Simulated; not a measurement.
# Collinear magnetic orders of 1 ML Fe on Mo(001), 2 substrate layers

Wanted: the moments of 1 ML Fe on Mo(001), 2 substrate layers and the energy of each order that was tried.

Program: an electronic-structure code. Level of theory: LDA; plane-wave spin-polarised DFT, collinear, PAW, relaxation of atoms; PAW set soft_1. Results are calculated unless marked as measured.

### 1. The structure

The cell holds 3 atoms: 2 Mo and 1 Fe. Its edges and angles: a = 3.147 Å, b = 3.147 Å, c = 16.962 Å, α = 90.0°, β = 90.0°, γ = 90.0°. pseudomorphic film on a typed substrate lattice, hard-sphere layer spacings, unrelaxed, 14 A of vacuum. Vacuum lies along c.

### 2. A first, coarse relaxation

The atoms that the input leaves free are moved downhill until their forces fall under the threshold; the cell stays fixed.

Input file input.yaml:

```yaml
crystal:
  lattice:
    - [3.14683, 0.0, 0.0]
    - [0.0, 3.14683, 0.0]
    - [0.0, 0.0, 16.961526]
  atoms:
    - { symbol: Mo, position: [0.0, 0.0, 0.412699] }
    - { symbol: Mo, position: [0.5, 0.5, 0.505462] }
    - { symbol: Fe, position: [0.0, 0.0, 0.587301], spin: 2.8 }
magnetization:
  spin_polarized: true
kpoints:
  mp_grid: { grid: [10, 10, 1] }
hamiltonian:
  xc: lda
  pseudopotentials: { kind: paw, paw: { folder: soft_1 }, xc_functional: pbe }
scf:
  occupations: { method: fermi_dirac, width: 0.15 }
  lower_state_search: "off"
relax:
  adjacent_minimum: "off"
  f_tol: 0.05
  max_steps: 40
```

Started as:

```sh
> dft run input.yaml --threads 4 --pin off --max-ram 8192MiB --backend cpu --events-out ev --progress --plain --runs-dir out
```

Numbers of over 12 decimals in the logs are rounded to 6 here.

The program printed:

```text
band count auto-derived: 30 (N_el = 44.0; filled up to band 22; 29 by the electrons, moments and atoms)
Engine: dft, aarch64-unknown-linux-gnu
Pseudopotentials: kind: paw
Pseudopotential: Mo, paw, valence charge 14, recommended cutoff 420 eV (normal), soft_1/Mo.paw
Pseudopotential: Fe, paw, valence charge 16, recommended cutoff 420 eV (normal), soft_1/Fe.paw
Functional definition: SPW92
  exchange = slater_x
  correlation = pw_c
Crystal: 3 atoms, lattice volume = 167.962 Å³
Basis set: ecut = 420 eV, 3281 PW (Γ)
Bands: 30, of which v1, the nominal top of the filled ones, is band 22 counted from 1 (21 counted from 0)
Symmetry: 8 space group operations
Space group: P4mm (ITA 99), of the structure as read, at distance tolerance 5.5e-5 Å
Magnetic group: BNS 99.163 (UNI 823), of the structure as read, at distance tolerance 5.5e-5 Å
k-points: 21 of 100
Non-local potential: Mo, projectors of the file, l = 0: 3, l = 1: 2, l = 2: 2, l = 3: 1
Non-local potential: Fe, projectors of the file, l = 0: 3, l = 1: 2, l = 2: 3, l = 3: 1
PAW form: soft (Blöchl's): semilocal exchange-correlation on the pseudo side does not see the compensation charge
PAW frozen core: Mo, regenerated for the run's functional, and the local potential with it (the file was generated under x = pbe(κ = 0.804, μ = 0.219515), c = pbe(β = 0.066725))
PAW frozen core: Fe, regenerated for the run's functional, and the local potential with it (the file was generated under x = pbe(κ = 0.804, μ = 0.219515), c = pbe(β = 0.066725))
PAW one-centre angular grid: Mo, 590 points (default); XC on 64 Gauss nodes
PAW one-centre angular grid: Fe, 590 points (default); XC on 64 Gauss nodes
Initial density: superposition of atomic densities (neutral atoms: chi_scale 0, normalization atom)
Starting moments: Σ|m| = 2.8 μB on 1 of 3 sites
Initial wavefunctions: pseudopotential atomic-orbital guess
Functional: x = slater, c = lda
SCF iter   1: F=—  HF=-14106.255187 eV  |F-HF|=—  |Δ(HF+E_count)|=         —  Δρ=1.22e-1 (↑3.96e-2 ↓1.22e-1)  dr2=1.19e2  dr2_m=3.81e0  M=1.346 μB ∫|m|=1.415 μB  β_m=0.30  ethr=3.10e-3  ⟨swp⟩=7.6  Hψ=6175  notcnv=0
preconditioner: auto → LDOS  [metal: Δε(μ)=0.016 eV  Ē_g=5.098 eV  σ=0.150 eV  W_gap=0.03  n_scr=30 (ndim 8)  ℏωp=12.8 eV  f_vac=0.595  D(μ)=4.63/eV (n_scr^D=32)]
spin=Collinear: LDOS preconditioning applied to the charge; magnetization (m = ρ↑ − ρ↓) channel mixes plain (no charge-response kernel on spin).
SCF iter   2: F=—  HF=-14102.281359 eV  |F-HF|=—  |Δ(HF+E_count)|=    3.97e0  Δρ=6.78e-2 (↑2.74e-2 ↓6.78e-2)  dr2=4.31e1  dr2_m=9.06e-1  M=1.489 μB ∫|m|=1.607 μB  β_m=0.30  ethr=3.10e-3  ⟨swp⟩=3.3  Hψ=2902  notcnv=0
SCF iter   3: F=—  HF=-14101.021393 eV  |F-HF|=—  |Δ(HF+E_count)|=    1.26e0  Δρ=2.41e-2 (↑1.60e-2 ↓2.41e-2)  dr2=6.87e0  dr2_m=2.41e-1  M=2.325 μB ∫|m|=2.640 μB  β_m=1.00  ethr=3.10e-3  ⟨swp⟩=3.7  Hψ=2764  notcnv=0
SCF iter   4: F=—  HF=-14100.866485 eV  |F-HF|=—  |Δ(HF+E_count)|=   1.55e-1  Δρ=1.76e-2 (↑8.57e-3 ↓1.76e-2)  dr2=2.94e0  dr2_m=4.14e-2  M=2.207 μB ∫|m|=2.508 μB  β_m=0.30  ethr=3.10e-3  ⟨swp⟩=2.7  Hψ=2252  notcnv=0
SCF iter   5: F=—  HF=-14100.801248 eV  |F-HF|=—  |Δ(HF+E_count)|=   6.52e-2  Δρ=1.41e-2 (↑4.40e-3 ↓1.41e-2)  dr2=1.04e0  dr2_m=1.03e-1  M=2.582 μB ∫|m|=2.966 μB  β_m=1.00  ethr=3.10e-3  ⟨swp⟩=2.2  Hψ=1721  notcnv=0
SCF iter   6: F=—  HF=-14100.773068 eV  |F-HF|=—  |Δ(HF+E_count)|=   2.82e-2  Δρ=3.70e-3 (↑1.68e-3 ↓3.70e-3)  dr2=1.11e-1  dr2_m=3.23e-3  M=2.673 μB ∫|m|=3.056 μB  β_m=1.00  ethr=2.35e-3  ⟨swp⟩=1.1  Hψ=1433  notcnv=0
SCF iter   7: F=—  HF=-14100.798733 eV  |F-HF|=—  |Δ(HF+E_count)|=   2.57e-2  Δρ=2.99e-3 (↑1.46e-3 ↓2.99e-3)  dr2=8.73e-2  dr2_m=1.92e-3  M=2.733 μB ∫|m|=3.134 μB  β_m=0.30  ethr=2.53e-4  ⟨swp⟩=1.8  Hψ=1591  notcnv=0
Mixer restart at iter 7: flushing history
[...]
iter 15 did not close the SCF: its close was put off for an unfilled level that stood over its bar (scf_convergence_deferred on its scf_iter line)
SCF iter  15: F=-14100.844724 eV  HF=-14100.844738 eV  |F-HF|=1.40e-5  |Δ(HF+E_count)|=   8.29e-6  Δρ=5.87e-5 (↑3.04e-5 ↓5.87e-5)  dr2=1.54e-5  dr2_m=1.71e-6  M=2.976 μB ∫|m|=3.411 μB  β_m=0.85  ethr=6.94e-8  ⟨swp⟩=2.3  Hψ=4213  notcnv=0
iter 16 did not close the SCF: its close was put off for an unfilled level that stood over its bar (scf_convergence_deferred on its scf_iter line)
SCF iter  16: F=-14100.844739 eV  HF=-14100.844739 eV  |F-HF|=3.00e-7  |Δ(HF+E_count)|=   1.15e-6  Δρ=1.76e-5 (↑1.10e-5 ↓1.76e-5)  dr2=4.89e-7  dr2_m=2.64e-7  M=2.978 μB ∫|m|=3.413 μB  β_m=0.88  ethr=3.50e-8  ⟨swp⟩=2.0  Hψ=3240  notcnv=0
iter 17 did not close the SCF: its close was put off for an unfilled level that stood over its bar (scf_convergence_deferred on its scf_iter line)
SCF iter  17: F=-14100.844738 eV  HF=-14100.844739 eV  |F-HF|=9.35e-7  |Δ(HF+E_count)|=   2.04e-7  Δρ=1.34e-5 (↑4.37e-6 ↓1.34e-5)  dr2=9.61e-7  dr2_m=5.46e-8  M=2.979 μB ∫|m|=3.414 μB  β_m=0.88  ethr=1.11e-9  ⟨swp⟩=1.0  Hψ=3248  notcnv=0
iter 18 did not close the SCF: its close was put off for an unfilled level that stood over its bar (scf_convergence_deferred on its scf_iter line)
SCF iter  18: F=-14100.844739 eV  HF=-14100.844739 eV  |F-HF|=1.39e-7  |Δ(HF+E_count)|=   8.13e-9  Δρ=4.84e-6 (↑2.96e-6 ↓4.84e-6)  dr2=1.36e-7  dr2_m=2.15e-9  M=2.979 μB ∫|m|=3.414 μB  β_m=0.72  ethr=1.11e-9  ⟨swp⟩=1.0  Hψ=2693  notcnv=0
SCF iter  19: F=-14100.844739 eV  HF=-14100.844739 eV  |F-HF|=2.40e-9  |Δ(HF+E_count)|=   6.23e-9  Δρ=6.33e-7 (↑3.85e-7 ↓6.33e-7)  dr2=2.39e-9  dr2_m=5.04e-11  M=2.979 μB ∫|m|=3.414 μB  ethr=3.10e-10  ⟨swp⟩=1.0  Hψ=2726  notcnv=0
SCF 1 converged in 19 iterations: F = -14100.844739 eV  dr2 = 2.39e-9
[...]
relax step   1: F+E_penalty+E_count = -14100.84473921 eV  Δ(F+E_penalty+E_count) = +0.000e0 eV  max|allowed force component| = 2.408e0 eV/Å  Δτ_max = 0.0000 Å  (19 SCF iters, dr2 threshold 6.25e-5 eV, accepted)
[...]
relax step   2: F+E_penalty+E_count = -14101.31182948 eV  Δ(F+E_penalty+E_count) = -4.671e-1 eV  max|allowed force component| = 6.639e-1 eV/Å  Δτ_max = 0.1955 Å  (8 SCF iters, dr2 threshold 1.00e-4 eV, accepted)
[...]
relax step   4: F+E_penalty+E_count = -14101.36076951 eV  Δ(F+E_penalty+E_count) = -5.652e-3 eV  max|allowed force component| = 2.865e-2 eV/Å  Δτ_max = 0.0266 Å  (8 SCF iters, dr2 threshold 4.50e-6 eV, accepted)
[...]
relax step   5: F+E_penalty+E_count = -14101.36076960 eV  Δ(F+E_penalty+E_count) = -9.214e-8 eV  max|allowed force component| = 2.872e-2 eV/Å  Δτ_max = 0.0000 Å  (3 SCF iters, accepted)
SCF converged after 3 iterations
Magnetization: 2.6604 μB (23.3302 up, 20.6698 down)
Absolute magnetization: 2.9203 μB (∫|ρ↑−ρ↓|, with the PAW one-centre terms)
Spin contamination: 0.2125 ħ² per cell (⟨S²⟩ above its minimum at these occupations)
Per-site moments (μB) at R_I (Å): [(0.252264, 1.033512), (-0.055478, 1.043059), (2.257784, 1.033512)]
Free energy (F): -14101.360770 eV
Harris-Foulkes:  -14101.360770 eV  (|F-HF|=2.37e-9)
Internal energy: -14101.039832 eV  (E = F + TS)
E sigma→0 (E₀):  -14101.200301 eV
Entropy (-TS):   -0.320938 eV (-106.979 meV/atom)
Fermi energy:    1.926091 eV
--- Per-component energies (eV) ---
  E_band       = -1111.987387
  E_kinetic    = 1176.787886
  E_local      = -34078.526037  (includes V_loc(G=0)·N_el)
  E_nonlocal   = 608.472049
  E_hartree    = 16207.974221
  E_xc         = -456.495521
  E_vxc        = -575.584010  (∫ρ·V_xc dr)
  E_paw        = -7525.430322  (= ΣΔE_a)
  E_vpaw       = -659.084883  (= ΣTr[D̂ρ^β])
  E_aug_tail   = -0.000829  (compensation charges beyond the density's cutoff)
  E_ewald      = 9964.831553
  E_core_change = 1.347167  (= ΣΔE_core)
  E_smearing   = -0.320938  (= −TS)
  E_closure    = -0.000000  (closes the sum)
  Σ components = -14101.360770   (vs F -14101.360770, Δ=0.00e0)
--- Forces (eV/Å), atoms counted from 1 ---
  atom   1  Mo    -0.00000000     0.00000000     0.02285494
  atom   2  Mo     0.00000000     0.00000000     0.00589577
  atom   3  Fe    -0.00000000     0.00000000    -0.02870123
  max |Σ_I F_I| component: 4.95e-5 eV/Å
--- Relaxed structure (5 steps of the walk, 5 accepted, 0 SCFs on fresh bases) ---
  F+E_penalty+E_count = -14101.36076960 eV   max|allowed force component| = 2.872e-2 eV/Å
  atoms:
    - { symbol: Mo, position: [0, 0.0, 0.426948] }
    - { symbol: Mo, position: [0.5, 0.5, 0.503850] }
    - { symbol: Fe, position: [0, 0.0, 0.574664] }
```

It took 24 s on 4 threads of Arm Neoverse V1, shared host; peak memory 0.52 GiB; 88 s of CPU time.

Step by step:

```csv
step,energy less that of the first step (eV),largest force component (eV/Å)
1,0.0000,2.4082
2,-0.4671,0.6639
3,-0.5104,0.2434
4,-0.5160,0.0287
5,-0.5160,0.0287
```

Forces are held to the 8 operations that the run works with; a distortion that breaks them can't arise in this run.

The atoms that moved most (Å):

| atom | dx | dy | dz | length |
| --- | --- | --- | --- | --- |
| Mo1 | 0.000 | 0.000 | 0.242 | 0.242 |
| Fe3 | 0.000 | 0.000 | -0.214 | 0.214 |
| Mo2 | 0.000 | 0.000 | -0.027 | 0.027 |

Final coordinates:

```xyz
3
Lattice="3.1468 0.0000 0.0000 0.0000 3.1468 0.0000 0.0000 0.0000 16.9615" Properties=species:S:1:pos:R:3
Mo    0.0000    0.0000    7.2417
Mo    1.5734    1.5734    8.5461
Fe    0.0000    0.0000    9.7472
```

The relaxation ends 172 meV an atom lower, with a largest force component of 0.029 eV/Å.

### 3. Relaxing the structure

Starting from the last geometry, the atoms are relaxed further.

input.yaml, the sections that differ from step 2:

```yaml
crystal:
  lattice:
    - [3.14683, 0.0, 0.0]
    - [0.0, 3.14683, 0.0]
    - [0.0, 0.0, 16.961526]
  atoms:
    - { symbol: Mo, position: [0.0, 0.0, 0.42694834] }
    - { symbol: Mo, position: [0.5, 0.5, 0.50384957] }
    - { symbol: Fe, position: [0.0, 0.0, 0.57466409], spin: 2.8 }
kpoints:
  mp_grid: { grid: [14, 14, 1] }
relax:
  adjacent_minimum: "off"
  f_tol: 0.01
  max_steps: 60
# magnetization, hamiltonian, scf: as in step 2
```

The program printed:

```text
[...]
Crystal: 3 atoms, lattice volume = 167.962 Å³
Basis set: ecut = 420 eV, 3281 PW (Γ)
Bands: 30, of which v1, the nominal top of the filled ones, is band 22 counted from 1 (21 counted from 0)
Symmetry: 8 space group operations
[...]
k-points: 36 of 196
[...]
Starting moments: Σ|m| = 2.8 μB on 1 of 3 sites
[...]
SCF iter   1: F=—  HF=-14106.480842 eV  |F-HF|=—  |Δ(HF+E_count)|=         —  Δρ=1.08e-1 (↑3.49e-2 ↓1.08e-1)  dr2=7.98e1  dr2_m=3.11e0  M=1.455 μB ∫|m|=1.544 μB  β_m=0.30  ethr=3.10e-3  ⟨swp⟩=8.3  Hψ=11602  notcnv=0
[...]
SCF iter  18: F=-14101.359057 eV  HF=-14101.359057 eV  |F-HF|=3.24e-10  |Δ(HF+E_count)|=   1.48e-9  Δρ=3.98e-7 (↑2.52e-7 ↓3.98e-7)  dr2=3.79e-10  dr2_m=8.26e-11  M=2.657 μB ∫|m|=2.914 μB  ethr=8.43e-12  ⟨swp⟩=1.0  Hψ=5711  notcnv=0
SCF 1 converged in 18 iterations: F = -14101.359057 eV  dr2 = 3.79e-10
[...]
relax step   1: F+E_penalty+E_count = -14101.35905657 eV  Δ(F+E_penalty+E_count) = +0.000e0 eV  max|allowed force component| = 3.735e-2 eV/Å  Δτ_max = 0.0000 Å  (18 SCF iters, dr2 threshold 2.50e-6 eV, accepted)
[...]
relax step   2: F+E_penalty+E_count = -14101.35915140 eV  Δ(F+E_penalty+E_count) = -9.483e-5 eV  max|allowed force component| = 2.329e-2 eV/Å  Δτ_max = 0.0021 Å  (7 SCF iters, accepted)
[...]
relax step   3: F+E_penalty+E_count = -14101.35921635 eV  Δ(F+E_penalty+E_count) = -6.494e-5 eV  max|allowed force component| = 1.620e-3 eV/Å  Δτ_max = 0.0037 Å  (7 SCF iters, accepted)
SCF converged after 7 iterations
Magnetization: 2.6313 μB (23.3156 up, 20.6844 down)
Absolute magnetization: 2.8909 μB (∫|ρ↑−ρ↓|, with the PAW one-centre terms)
[...]
Per-site moments (μB) at R_I (Å): [(0.252674, 1.029997), (-0.056419, 1.041334), (2.227363, 1.029997)]
Free energy (F): -14101.359216 eV
[...]
Internal energy: -14101.035697 eV  (E = F + TS)
E sigma→0 (E₀):  -14101.197457 eV
Entropy (-TS):   -0.323519 eV (-107.840 meV/atom)
Fermi energy:    1.922837 eV
[...]
--- Forces (eV/Å), atoms counted from 1 ---
  atom   1  Mo    -0.00000000     0.00000000     0.00150105
  atom   2  Mo     0.00000000     0.00000000    -0.00156083
  atom   3  Fe    -0.00000000     0.00000000     0.00023654
  max |Σ_I F_I| component: 1.77e-4 eV/Å
--- Relaxed structure (3 steps of the walk, 3 accepted, 0 SCFs on fresh bases) ---
  F+E_penalty+E_count = -14101.35921635 eV   max|allowed force component| = 1.620e-3 eV/Å
  atoms:
    - { symbol: Mo, position: [0, 0.0, 0.427110] }
    - { symbol: Mo, position: [0.5, 0.5, 0.504029] }
    - { symbol: Fe, position: [0, 0.0, 0.574323] }
```

Elapsed: 27 s, on 4 threads; peak memory 0.6 GiB.

Step by step:

```
step  energy less that of the first step (eV)  largest force component (eV/Å)
   1                                   0.0000                          0.0374
   2                                  -0.0001                          0.0233
   3                                  -0.0002                          0.0016
```

The run keeps the 8 symmetry operations that it works with, so distortions that break them were not tested.

Final coordinates:

```xyz
3
Lattice="3.1468 0.0000 0.0000 0.0000 3.1468 0.0000 0.0000 0.0000 16.9615" Properties=species:S:1:pos:R:3
Mo    0.0000    0.0000    7.2444
Mo    1.5734    1.5734    8.5491
Fe    0.0000    0.0000    9.7414
```

First to last step the energy falls by 0.000 eV; the largest move, 0.006 Å, is that of Fe3.

### 4. Order 1, typed as ferro +

The density is converged from the given moments; the state reached depends on that start.

All moments start parallel, the simplest order.

input.yaml, the sections that differ from step 3:

```yaml
crystal:
  lattice:
    - [3.14683, 0.0, 0.0]
    - [0.0, 3.14683, 0.0]
    - [0.0, 0.0, 16.961526]
  atoms:
    - { symbol: Mo, position: [0.0, 0.0, 0.42710971] }
    - { symbol: Mo, position: [0.5, 0.5, 0.50402927] }
    - { symbol: Fe, position: [0.0, 0.0, 0.57432302], spin: 2.8 }
checkpoint:
  write: ground.run
  compress: false
  write_wavefunctions: false
  write_every: 100000
# magnetization, kpoints, hamiltonian, scf: as in step 3
# relax: removed
```

The program printed:

```text
[...]
Crystal: 3 atoms, lattice volume = 167.962 Å³
Basis set: ecut = 420 eV, 3281 PW (Γ)
Bands: 30, of which v1, the nominal top of the filled ones, is band 22 counted from 1 (21 counted from 0)
Symmetry: 8 space group operations
[...]
k-points: 36 of 196
[...]
Starting moments: Σ|m| = 2.8 μB on 1 of 3 sites
[...]
SCF iter   1: F=—  HF=-14106.507692 eV  |F-HF|=—  |Δ(HF+E_count)|=         —  Δρ=1.08e-1 (↑3.49e-2 ↓1.08e-1)  dr2=7.99e1  dr2_m=3.13e0  M=1.453 μB ∫|m|=1.543 μB  β_m=0.30  ethr=3.10e-3  ⟨swp⟩=8.3  Hψ=11657  notcnv=0
[...]
SCF iter  24: F=-14101.359216 eV  HF=-14101.359216 eV  |F-HF|=3.64e-12  |Δ(HF+E_count)|=  4.13e-10  Δρ=3.38e-8 (↑3.38e-8 ↓2.28e-8)  dr2=3.83e-12  dr2_m=6.56e-13  M=2.631 μB ∫|m|=2.887 μB  ethr=1.00e-12  ⟨swp⟩=1.0  Hψ=4831  notcnv=0
SCF 1 converged in 24 iterations: F = -14101.359216 eV  dr2 = 3.83e-12
[...]
SCF converged after 24 iterations
an eigenvalue changed by more than its tolerance at an iteration that met the thresholds in force, so the SCF went on 6 times, its first undamped step at iteration 18: the last check found none over its tolerance
Magnetization: 2.6314 μB (23.3157 up, 20.6843 down)
Absolute magnetization: 2.8911 μB (∫|ρ↑−ρ↓|, with the PAW one-centre terms)
[...]
Per-site moments (μB) at R_I (Å): [(0.252693, 1.029997), (-0.056443, 1.041334), (2.227476, 1.029997)]
Free energy (F): -14101.359216 eV
[...]
Internal energy: -14101.035707 eV  (E = F + TS)
E sigma→0 (E₀):  -14101.197462 eV
Entropy (-TS):   -0.323509 eV (-107.836 meV/atom)
Fermi energy:    1.922854 eV
[...]
```

Run time: 21 s. Hardware: 4 threads; peak memory 0.57 GiB.

In the SCF lines HF is the Harris–Foulkes energy and dr2 the Hartree energy of the density residual, in eV; the loop may stop once dr2 is under the threshold and the program's other checks hold. Hψ counts applications of the Hamiltonian.

Site moment by atom:

```
atom  site moment (μB)
 Mo1              0.25
 Mo2             -0.06
 Fe3              2.23
```

The run ends ferromagnetic, with moments up to 2.23 μB.

(Continued in part 2 of 2.)

[Logs and program files are shortened in this print: banners, set-up blocks, solver, clock and traceback lines can be left out without a mark of their own.]

[Logs are printed without paths, hosts, clocks, repeated set-up lines and the standing remarks that a program may print on its own settings, such as how far it seeks lower states.]

[Hosts, paths, dates, database ids (printed as entryN), source tags and the programs' standing remarks are cut or masked in the printed files.]

[Where a cell is said to come from a database of computed structures, the database is the Materials Project.]
